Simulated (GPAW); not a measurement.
Computed results, one entry a study.

```
Settings that the conductance of a W chain with an O atom bridging one bond need
1.0
     9.00000    0.00000    0.00000
     0.00000    9.00000    0.00000
     0.00000    0.00000   31.70000
W O
14 1
Direct
  0.50000 0.50000 0.03549
  0.50000 0.50000 0.10647
  0.50000 0.50000 0.17744
  0.50000 0.50000 0.24842
  0.50000 0.50000 0.31940
  0.50000 0.50000 0.39038
  0.50000 0.50000 0.46136
  0.50000 0.50000 0.53864
  0.50000 0.50000 0.60962
  0.50000 0.50000 0.68060
  0.50000 0.50000 0.75158
  0.50000 0.50000 0.82256
  0.50000 0.50000 0.89353
  0.50000 0.50000 0.96451
  0.62079 0.50000 0.50000
# method: GPAW LCAO, PAW setups; Landauer transmission from Green's functions with principal layers (ASE), zero bias (and 1 further level or step)
# program: GPAW 26.7.0
# settings of one run: DZP basis, PBE, grid spacing 0.18 Å, smearing width 0.1 eV, energies (-2, 2, 0.05) eV, broadening 0.0001 eV, 1×1×3 SCF mesh, 10 k-points along the leads, period 11.25 Å, temperature 77 K, bias (0.1, 0.2, 0.5, 1, 1.5, 2) V
# cost: 18 runs, 78 min in all on 2 threads of Intel Xeon Platinum 8559C (Emerald Rapids), shared host (the runs of this entry)
# notes: The geometry was built from estimated bond lengths and not relaxed, so the numbers describe this model structure. The run had no spin polarisation, so a magnetic state, which chains and small molecules with open shells often have, wasn’t tested. Spin-orbit coupling is left out, which matters for the heavy atoms here. The currents use the zero-bias T(E) throughout, which holds only while the bias is small against the distance to the nearest feature.
# conductance at the base settings: 4.74 G₀
# range over the periods in a principal layer (3 to 6): 4.71 to 4.85 G₀
# range over the grid spacing (0.14 to 0.3 Å): 4.74 to 4.86 G₀
# range over the width of the vacuum box (5 to 13 Å): 4.72 to 4.76 G₀
# range over the k-points along the lead (2 to 30): 4.70 to 4.74 G₀
```

[Logs are printed without paths, hosts, clocks, repeated set-up lines and the standing remarks that a program may print on its own settings, such as how far it seeks lower states.]

[Hosts, paths, dates, database ids (printed as entryN), source tags and the programs' standing remarks are cut or masked in the printed files.]
